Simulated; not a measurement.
# N on V(100): change of the work function, part 3 of 5

Wanted: Δφ(θ) for N/V(100), starting from the hollow site.

Plane-wave DFT, PBE, built-in PAW (the session's first sound run).

So far, work function, upper face (eV): step 2 (the clean slab) 3.71; step 3 (21 atoms, coverage 0.25 ML, cell 2x2) 3.77.

## Step 4: Adsorbate added, k-mesh 5×5×1, coverage 0.5 ML

System of this step: V10N (N/V(100)). The cell holds 22 atoms: 20 V and 2 N. Cell: a = 6.040 Å, b = 6.040 Å, c = 24.452 Å, α = 90.0°, β = 90.0°, γ = 90.0°. Vacuum lies along c.

Another coverage, to see how the dipoles act on each other as their distance changes.

Contents of input.yaml:

```yaml
crystal:
  lattice:
    - [6.04, 0.0, 0.0]
    - [0.0, 6.04, 0.0]
    - [0.0, 0.0, 24.4519359621]
  atoms:
    - { symbol: V, position: [0.0, 0.0, 0.3680690156] }
    - { symbol: V, position: [0.25, 0.25, 0.4298228172] }
    - { symbol: V, position: [0.0, 0.0, 0.4897571097] }
    - { symbol: V, position: [0.25, 0.25, 0.5521547496] }
    - { symbol: V, position: [0.0, 0.0, 0.6042720891] }
    - { symbol: V, position: [0.0, 0.5, 0.3680690156] }
    - { symbol: V, position: [0.25, 0.75, 0.4298228172] }
    - { symbol: V, position: [0.0, 0.5, 0.4897571097] }
    - { symbol: V, position: [0.25, 0.75, 0.5521547496] }
    - { symbol: V, position: [0.0, 0.5, 0.6042720891] }
    - { symbol: V, position: [0.5, 0.0, 0.3680690156] }
    - { symbol: V, position: [0.75, 0.25, 0.4298228172] }
    - { symbol: V, position: [0.5, 0.0, 0.4897571097] }
    - { symbol: V, position: [0.75, 0.25, 0.5521547496] }
    - { symbol: V, position: [0.5, 0.0, 0.6042720891] }
    - { symbol: V, position: [0.5, 0.5, 0.3680690156] }
    - { symbol: V, position: [0.75, 0.75, 0.4298228172] }
    - { symbol: V, position: [0.5, 0.5, 0.4897571097] }
    - { symbol: V, position: [0.75, 0.75, 0.5521547496] }
    - { symbol: V, position: [0.5, 0.5, 0.6042720891] }
    - { symbol: "N", position: [0.25, 0.25, 0.6319309844] }
    - { symbol: "N", position: [0.75, 0.75, 0.6319309844] }
kpoints:
  mp_grid: { grid: [5, 5, 1] }
hamiltonian:
  xc: pbe
scf:
  occupations: { method: fermi_dirac, width: 0.1 }
  convergence: { dr2_threshold: 1.0e-08 }
efield:
  axis: 3
  dipole_correction: true
  ramp_position: 0.97
  ramp_width: 0.06
relax:
  f_tol: 0.02
  max_steps: 60
  constraints: [{ sites: [0, 1, 5, 6, 10, 11, 15, 16] }]
output:
  bader: true
  dos: { projected: true, e_range: [-8, 4] }
  write_potential: true
  write_density: true
  volumetric_format: npy
```

Started as:

```
> dft run input.yaml --threads 4 --pin off --max-ram 6144MiB --backend cpu --events-out ev --progress --plain --runs-dir out
```

Numbers of over 12 decimals in the logs are rounded to 6 here.

Output:

```text
[...]
Crystal: 22 atoms, lattice volume = 892.046 Å³
Basis set: ecut = 420 eV, 17397 PW (Γ), exchange–correlation on 90×90×360 points (8 copies of the dense FFT grid, shifted against one another)
Bands: 162, of which v1, the nominal top of the filled ones, is band 135 counted from 1 (134 counted from 0)
Symmetry: 16 space group operations
[...]
k-points: 6 of 25
[...]
SCF iter   1: F=—  HF=-59010.058207 eV  |F-HF|=—  |Δ(HF+E_count)|=         —  Δρ=1.26e-2  dr2=7.40e0  ethr=1.77e-3  p=-0.102 e·Å  D=-2.08e-2 V/Å  ΔV_dip=0.51 eV  dr2_dipole=1.92e0  V_vac-E_F(+/−)=4.40/3.89 eV  ⟨swp⟩=12.0  Hψ=4765  notcnv=0
[...]
SCF iter  11: F=-59009.891580 eV  HF=-59009.891580 eV  |F-HF|=4.24e-8  |Δ(HF+E_count)|=   2.60e-8  Δρ=7.47e-7  dr2=7.56e-9  ethr=3.70e-12  p=-0.157 e·Å  D=-3.18e-2 V/Å  ΔV_dip=0.78 eV  dr2_dipole=5.73e-11  V_vac-E_F(+/−)=4.62/3.84 eV  ⟨swp⟩=9.7  Hψ=6989  notcnv=0
SCF 1 converged in 11 iterations: F = -59009.891580 eV  dr2 = 7.56e-9
[...]
relax step   1: F+E_penalty+E_count = -59009.89158002 eV  Δ(F+E_penalty+E_count) = +0.000e0 eV  max|allowed force component| = 2.564e0 eV/Å  Δτ_max = 0.0000 Å  (11 SCF iters, accepted)
[...]
SCF iter   1: F=—  HF=-59011.436689 eV  |F-HF|=—  |Δ(HF+E_count)|=         —  Δρ=1.63e-2  dr2=9.50e0  ethr=3.10e-3  p=-0.157 e·Å  D=-3.18e-2 V/Å  ΔV_dip=0.78 eV  dr2_dipole=1.62e0  V_vac-E_F(+/−)=4.56/3.78 eV  ⟨swp⟩=4.8  Hψ=2192  notcnv=0
[...]
SCF iter  11: F=-59011.098419 eV  HF=-59011.098419 eV  |F-HF|=1.02e-8  |Δ(HF+E_count)|=   4.06e-8  Δρ=6.22e-7  dr2=6.67e-9  ethr=3.70e-12  p=-0.034 e·Å  D=-6.96e-3 V/Å  ΔV_dip=0.17 eV  dr2_dipole=8.00e-10  V_vac-E_F(+/−)=4.01/3.84 eV  ⟨swp⟩=8.3  Hψ=6437  notcnv=0
SCF 2 converged in 11 iterations: F = -59011.098419 eV  dr2 = 6.67e-9
relax step   2: F+E_penalty+E_count = -59011.09841892 eV  Δ(F+E_penalty+E_count) = -1.207e0 eV  max|allowed force component| = 9.160e-1 eV/Å  Δτ_max = 0.1458 Å  (11 SCF iters, accepted)
[...]
SCF iter   9: F=-59011.169475 eV  HF=-59011.169475 eV  |F-HF|=4.98e-8  |Δ(HF+E_count)|=   1.12e-7  Δρ=8.41e-7  dr2=8.25e-9  ethr=3.70e-12  p=-0.009 e·Å  D=-1.81e-3 V/Å  ΔV_dip=0.04 eV  dr2_dipole=1.08e-12  V_vac-E_F(+/−)=3.88/3.84 eV  ⟨swp⟩=9.7  Hψ=7343  notcnv=0
SCF 3 converged in 9 iterations: F = -59011.169475 eV  dr2 = 8.25e-9
relax step   3: F+E_penalty+E_count = -59011.16947487 eV  Δ(F+E_penalty+E_count) = -7.106e-2 eV  max|allowed force component| = 2.350e-1 eV/Å  Δτ_max = 0.0640 Å  (9 SCF iters, accepted)
[...]
relax step   4: F+E_penalty+E_count = -59011.17456991 eV  Δ(F+E_penalty+E_count) = -5.095e-3 eV  max|allowed force component| = 7.790e-2 eV/Å  Δτ_max = 0.0312 Å  (9 SCF iters, accepted)
SCF iter   1: F=—  HF=-59011.176098 eV  |F-HF|=—  |Δ(HF+E_count)|=         —  Δρ=9.90e-4  dr2=3.86e-2  ethr=9.93e-5  p=-0.013 e·Å  D=-2.67e-3 V/Å  ΔV_dip=0.07 eV  dr2_dipole=2.32e-3  V_vac-E_F(+/−)=3.91/3.84 eV  ⟨swp⟩=2.0  Hψ=1549  notcnv=0
[...]
SCF iter   8: F=-59011.175211 eV  HF=-59011.175211 eV  |F-HF|=1.16e-9  |Δ(HF+E_count)|=   4.56e-8  Δρ=5.64e-7  dr2=7.71e-9  ethr=3.70e-12  p=-0.015 e·Å  D=-2.99e-3 V/Å  ΔV_dip=0.07 eV  dr2_dipole=1.75e-9  V_vac-E_F(+/−)=3.91/3.84 eV  ⟨swp⟩=10.8  Hψ=6609  notcnv=0
SCF 5 converged in 8 iterations: F = -59011.175211 eV  dr2 = 7.71e-9
relax step   5: F+E_penalty+E_count = -59011.17521066 eV  Δ(F+E_penalty+E_count) = -6.408e-4 eV  max|allowed force component| = 4.904e-3 eV/Å  Δτ_max = 0.0069 Å  (8 SCF iters, accepted)
[...]
SCF converged after 8 iterations
Free energy (F): -59011.175211 eV
[...]
Internal energy: -59010.194977 eV  (E = F + TS)
E sigma→0 (E₀):  -59010.685094 eV
Entropy (-TS):   -0.980234 eV (-44.556 meV/atom)
Fermi energy:    2.663764 eV
Dipole field:    D = -0.003015 V/Å  (p = -0.014861 e·Å, saw-weighted, corrected)
Work function:   Φ+ = 3.9143 eV   Φ− = 3.8405 eV
[...]
--- Forces (eV/Å), atoms counted from 1 ---
  atom   1  V     -0.00000000     0.00000000     1.13542782
  atom   2  V     -0.00000000     0.00000000    -0.92138249
  atom   3  V     -0.00000000     0.00000000    -0.00208039
  atom   4  V      0.00000000     0.00000000    -0.00490420
  atom   5  V     -0.00000000    -0.00000000    -0.00093753
  atom   6  V     -0.00000000    -0.00000000     1.13542782
  atom   7  V      0.00000000     0.00000000    -1.34413572
  atom   8  V     -0.00000000    -0.00000000    -0.00208039
  atom   9  V      0.00000000    -0.00000000     0.00177276
  atom  10  V     -0.00000000     0.00000000    -0.00093753
  atom  11  V     -0.00000000    -0.00000000     1.13542782
  atom  12  V      0.00000000     0.00000000    -1.34413572
  atom  13  V     -0.00000000    -0.00000000    -0.00208039
  atom  14  V      0.00000000    -0.00000000     0.00177276
  atom  15  V     -0.00000000     0.00000000    -0.00093753
  atom  16  V     -0.00000000     0.00000000     1.13542782
  atom  17  V     -0.00000000     0.00000000    -0.92138249
  atom  18  V      0.00000000     0.00000000    -0.00208039
  atom  19  V      0.00000000     0.00000000    -0.00490420
  atom  20  V     -0.00000000    -0.00000000    -0.00093753
  atom  21  N      0.00000000     0.00000000     0.00387775
  atom  22  N      0.00000000     0.00000000     0.00387775
  max |Σ_I F_I| component: 9.58e-5 eV/Å
--- Band table (eV; the first three rows and the last of 6) ---
  k-point 0: bands = [... 131 lower, 2.6734, 2.8567, 2.8848, 2.8848, 2.9466, 2.9466, 2.9622, 3.0230, ... 23 higher]
  k-point 1: bands = [... 131 lower, 2.5976, 2.6179, 2.7693, 2.8227, 2.8541, 2.9443, 3.0320, 3.0321, ... 23 higher]
  k-point 2: bands = [... 131 lower, 2.4270, 2.5026, 2.5708, 2.6093, 2.7075, 2.7278, 2.7574, 2.8671, ... 23 higher]
  k-point 5: bands = [... 131 lower, 2.1521, 2.1532, 2.1899, 2.2169, 2.2478, 2.6098, 2.7462, 2.8777, ... 23 higher]
--- Relaxed structure (5 steps of the walk, 5 accepted, 0 SCFs on fresh bases) ---
  F+E_penalty+E_count = -59011.17521066 eV   max|allowed force component| = 4.904e-3 eV/Å
  atoms:
    - { symbol: V, position: [0.0, 0.0, 0.3680690156] }
    - { symbol: V, position: [0.250000, 0.250000, 0.429823] }
    - { symbol: V, position: [0, 0, 0.489433] }
    - { symbol: V, position: [0.250000, 0.250000, 0.546085] }
    - { symbol: V, position: [0, 0, 0.611259] }
    - { symbol: V, position: [0.0, 0.500000, 0.3680690156] }
    - { symbol: V, position: [0.250000, 0.75, 0.429823] }
    - { symbol: V, position: [0, 0.500000, 0.489433] }
    - { symbol: V, position: [0.250000, 0.75, 0.553573] }
    - { symbol: V, position: [0, 0.500000, 0.611259] }
    - { symbol: V, position: [0.500000, 0.0, 0.3680690156] }
    - { symbol: V, position: [0.75, 0.250000, 0.429823] }
    - { symbol: V, position: [0.500000, 0, 0.489433] }
    - { symbol: V, position: [0.75, 0.250000, 0.553573] }
    - { symbol: V, position: [0.500000, 0, 0.611259] }
    - { symbol: V, position: [0.500000, 0.500000, 0.3680690156] }
    - { symbol: V, position: [0.75, 0.75, 0.429823] }
    - { symbol: V, position: [0.500000, 0.500000, 0.489433] }
    - { symbol: V, position: [0.75, 0.75, 0.546085] }
    - { symbol: V, position: [0.500000, 0.500000, 0.611259] }
    - { symbol: N, position: [0.250000, 0.250000, 0.627200] }
    - { symbol: N, position: [0.75, 0.75, 0.627200] }
--- Bader charges: 22 sites ---
  site symbol  charge [e]  shift [e]
     0      V     -0.0932     0.0001
     1      V      0.0369     0.0000
     2      V      0.1045     0.0004
     3      V      0.3663     0.0005
     4      V      0.5669     0.0009
     5      V     -0.0931     0.0001
     6      V      0.0026     0.0007
     7      V      0.1045     0.0004
     8      V      0.0441     0.0003
     9      V      0.5669     0.0009
    10      V     -0.0932     0.0001
    11      V      0.0026     0.0007
    12      V      0.1045     0.0004
    13      V      0.0440     0.0003
    14      V      0.5669     0.0009
    15      V     -0.0932     0.0001
    16      V      0.0370     0.0000
    17      V      0.1045     0.0004
    18      V      0.3663     0.0005
    19      V      0.5669     0.0009
    20      N     -1.6063     0.0009
    21      N     -1.6063     0.0009
  estimated error of the sums over rays = 6.7e-4 e
```

Wall time 3 min (4 threads of Arm Neoverse V2, shared host); peak memory 3.2 GiB; 12 min of CPU time.

Relaxation path:

```
step  energy less that of the first step (eV)  largest force component (eV/Å)
   1                                   0.0000                          2.5640
   2                                  -1.2068                          0.9160
   3                                  -1.2779                          0.2350
   4                                  -1.2830                          0.0779
   5                                  -1.2836                          0.0049
```

The run keeps the 16 symmetry operations that it works with, so distortions that break them were not tested.

The atoms that moved most (Å):

| atom | dx | dy | dz | length |
| --- | --- | --- | --- | --- |
| V5 | 0.000 | 0.000 | 0.171 | 0.171 |
| V10 | 0.000 | 0.000 | 0.171 | 0.171 |
| V15 | 0.000 | 0.000 | 0.171 | 0.171 |
| V20 | 0.000 | 0.000 | 0.171 | 0.171 |
| V19 | 0.000 | 0.000 | -0.148 | 0.148 |
| V4 | 0.000 | 0.000 | -0.148 | 0.148 |
| N21 | 0.000 | 0.000 | -0.116 | 0.116 |
| N22 | 0.000 | 0.000 | -0.116 | 0.116 |

The relaxed structure:

```xyz
22
Lattice="6.0400 0.0000 0.0000 0.0000 6.0400 0.0000 0.0000 0.0000 24.4519" Properties=species:S:1:pos:R:3
V     0.0000    0.0000    9.0000
V     1.5100    1.5100   10.5100
V     0.0000    0.0000   11.9676
V     1.5100    1.5100   13.3528
V     0.0000    0.0000   14.9465
V     0.0000    3.0200    9.0000
V     1.5100    4.5300   10.5100
V     0.0000    3.0200   11.9676
V     1.5100    4.5300   13.5359
V     0.0000    3.0200   14.9465
V     3.0200    0.0000    9.0000
V     4.5300    1.5100   10.5100
V     3.0200    0.0000   11.9676
V     4.5300    1.5100   13.5359
V     3.0200    0.0000   14.9465
V     3.0200    3.0200    9.0000
V     4.5300    4.5300   10.5100
V     3.0200    3.0200   11.9676
V     4.5300    4.5300   13.3528
V     3.0200    3.0200   14.9465
N     1.5100    1.5100   15.3363
N     4.5300    4.5300   15.3363
```

This step gave:

```yaml
energy_at_zero_smearing: -59010.6851 eV
work_function_upper_face: 3.914 eV
work_function_lower_face: 3.841 eV
dipole_along_the_normal: -0.01486 e·Å
step_between_the_vacuum_levels: 0.07371 eV
```

The density of states has structure finer than the step of the table below, so its rows give means over 0.2 eV, whole bins alone (the curve runs from -8 to 1.35 eV). Peaks (eV: height): -1.11: 72.2, -1.05: 78.8, -0.84: 63.5, 0.27: 64.3, 0.51: 76.8, 1.14: 53.6, 1.32: 62.2.

Density of states against energy, zero at the Fermi level; means over each step:

```csv
energy (eV),density of states (states/eV a cell)
-6.2,0
-6.0,0.295
-5.8,1.55
-5.6,1.46
-5.4,2.21
-5.2,8.05
-5.0,9.90
-4.8,2.47
-4.6,5.93
-4.4,8.07
-4.2,6.04
-4.0,6.67
-3.8,12.7
-3.6,15.4
-3.4,9.08
-3.2,8.70
-3.0,7.05
-2.8,15.1
-2.6,23.2
-2.4,20.0
-2.2,21.6
-2.0,25.6
-1.8,22.7
-1.6,24.4
-1.4,32.4
-1.2,35.1
-1.0,43.7
-0.8,39.7
-0.6,33.3
-0.4,40.3
-0.2,32.8
0.0,22.3
0.2,38.5
0.4,34.0
0.6,26.5
0.8,13.2
1.0,20.1
1.2,38.3
```

Projected DOS per atom over height of the atomic layer and energy from the Fermi level. Layers: V4 V4 V4 V4 V4N2 from below.

Ten even steps from '0' (0.00 states/eV) to '9' (3.63 states/eV), each cell a mean:
```
62324
51101
93223
52232
53442
55653
44343
23231
33321
23320
01110
00013
00002
00001
00001
00002
00000
00000
00000
00000
00000
00000
```
Columns: height of the atomic layer (Å) from 9 to 15.1 (not evenly spaced); rows upwards: energy from the Fermi level (eV) from -7.96 to 1.34.

The relaxation took 5 steps and lowered the energy by 1.3 eV; the largest force on the free atoms ends at 0.0049 eV/Å.

The covered face has 3.91 eV, +0.20 eV against the clean one; the bare back face has moved by +0.01 eV, a measure of how thin the slab is.

## Step 5: The covered slab, k-mesh 10×10×1, coverage 1 ML

System of this step: V5N (N/V(100)). The cell holds 6 atoms: 5 V and 1 N. Cell: a = 3.020 Å, b = 3.020 Å, c = 24.452 Å, α = 90.0°, β = 90.0°, γ = 90.0°. Vacuum lies along c.

Another coverage, to see how the dipoles act on each other as their distance changes.

input.yaml, the sections that differ from step 4:

```yaml
crystal:
  lattice:
    - [3.02, 0.0, 0.0]
    - [0.0, 3.02, 0.0]
    - [0.0, 0.0, 24.4519359621]
  atoms:
    - { symbol: V, position: [0.0, 0.0, 0.3680690156] }
    - { symbol: V, position: [0.5, 0.5, 0.4298228172] }
    - { symbol: V, position: [0.0, 0.0, 0.4897571097] }
    - { symbol: V, position: [0.5, 0.5, 0.5521547496] }
    - { symbol: V, position: [0.0, 0.0, 0.6042720891] }
    - { symbol: "N", position: [0.5, 0.5, 0.6319309844] }
kpoints:
  mp_grid: { grid: [10, 10, 1] }
relax:
  f_tol: 0.02
  max_steps: 60
  constraints: [{ sites: [0, 1] }]
output:
  bader: true
  write_potential: true
  write_density: true
  volumetric_format: npy
# hamiltonian, scf, efield: as in step 4
```

Output:

```text
[...]
Crystal: 6 atoms, lattice volume = 223.011 Å³
Basis set: ecut = 420 eV, 4273 PW (Γ), exchange–correlation on 48×48×360 points (8 copies of the dense FFT grid, shifted against one another)
Bands: 42, of which v1, the nominal top of the filled ones, is band 35 counted from 1 (34 counted from 0)
Symmetry: 8 space group operations
[...]
- { symbol: V, position: [0, 0.0, 0.615971] }
    - { symbol: N, position: [0.500000, 0.500000, 0.626950] }
--- Bader charges: 6 sites ---
  site symbol  charge [e]  shift [e]
     0      V     -0.0967     0.0001
     1      V      0.0275     0.0003
     2      V      0.0794     0.0004
     3      V      0.4000     0.0012
     4      V      1.1314     0.0011
     5      N     -1.5417     0.0006
  estimated error of the sums over rays = 7.1e-4 e
[key lines of the parts left out:]
SCF converged after 7 iterations
Free energy (F): -14946.071140 eV
Fermi energy:    2.879235 eV
Dipole field:    D = -0.002248 V/Å  (p = -0.002770 e·Å, saw-weighted, corrected)
Work function:   Φ+ = 3.8963 eV   Φ− = 3.8414 eV
```

The job ended after 31 s (4 threads; peak memory 0.57 GiB; 2 min of CPU time).

Step by step:

```
step  energy less that of the first step (eV)  largest force component (eV/Å)
   1                                   0.0000                          5.3773
   2                                  -0.9048                          1.4641
   3                                  -1.0051                          0.1532
   4                                  -1.0069                          0.0604
   5                                  -1.0071                          0.0050
```

The run keeps the 8 symmetry operations that it works with, so distortions that break them were not tested.

The atoms that moved most (Å):

| atom | dx | dy | dz | length |
| --- | --- | --- | --- | --- |
| V5 | 0.000 | 0.000 | 0.286 | 0.286 |
| N6 | 0.000 | 0.000 | -0.122 | 0.122 |
| V4 | 0.000 | 0.000 | -0.121 | 0.121 |
| V3 | 0.000 | 0.000 | -0.034 | 0.034 |

The relaxed structure:

```cif
data_structure
_symmetry_space_group_name_H-M 'P 1'
_symmetry_Int_Tables_number 1
_cell_length_a 3.0200
_cell_length_b 3.0200
_cell_length_c 24.4519
_cell_angle_alpha 90.000
_cell_angle_beta 90.000
_cell_angle_gamma 90.000
_cell_volume 223.01
loop_
_atom_site_label
_atom_site_type_symbol
_atom_site_fract_x
_atom_site_fract_y
_atom_site_fract_z
_atom_site_occupancy
V1 V 0.00000 0.00000 0.36807 1
V2 V 0.50000 0.50000 0.42982 1
V3 V 0.00000 0.00000 0.48838 1
V4 V 0.50000 0.50000 0.54721 1
V5 V 0.00000 0.00000 0.61597 1
N6 N 0.50000 0.50000 0.62695 1
```

The relaxation took 5 steps and lowered the energy by 1.0 eV; the largest force on the free atoms ends at 0.0050 eV/Å.

The covered face has 3.90 eV, +0.18 eV against the clean one; the bare back face has moved by +0.01 eV, a measure of how thin the slab is.

## Step 6: Work function against coverage

This step: plane-wave DFT, PBE, built-in PAW; work function against coverage.

The runs are now put side by side.

Numbers from this step:

* work function of the clean face: 3.712 eV
* largest change of the work function: 0.2022 eV

Work function of the covered face against coverage:

```csv
coverage (adsorbates/nm²),work function of the covered face (eV)
0.00,3.71
2.74,3.77
5.48,3.91
10.96,3.90
```

The dipole per adsorbate comes from the change of the cell's dipole. Coverage, by row:

| coverage (1/nm²) | coverage (ML) | work function (eV) | change (eV) | dipole per adsorbate, positive end outwards (debye) | mean height of the added atoms over the highest substrate atom (Å) |
| --- | --- | --- | --- | --- | --- |
| 2.741 | 0.25 | 3.77 | 0.05815 | -0.05 | 0.4703 |
| 5.482 | 0.5 | 3.914 | 0.2022 | -0.094 | 0.3898 |
| 10.96 | 1 | 3.896 | 0.1843 | -0.043 | 0.2685 |

(Part 3 of 5 ends here.)

[Logs are printed without paths, hosts, clocks, repeated set-up lines and the standing remarks that a program may print on its own settings, such as how far it seeks lower states.]

[Hosts, paths, dates, database ids (printed as entryN), source tags and the programs' standing remarks are cut or masked in the printed files.]

[Maps of the electrostatic potential energy from the program leave out the sawtooth potential of an applied field or a dipole correction, so their vacuum need not be flat; planar profiles and work functions include it.]

[The density of states shown here was stored with 400 of the rows of the run's finer table, so its peaks can read low, often by over a quarter, or be missed, and its means over a window can be off by a tenth or more.]
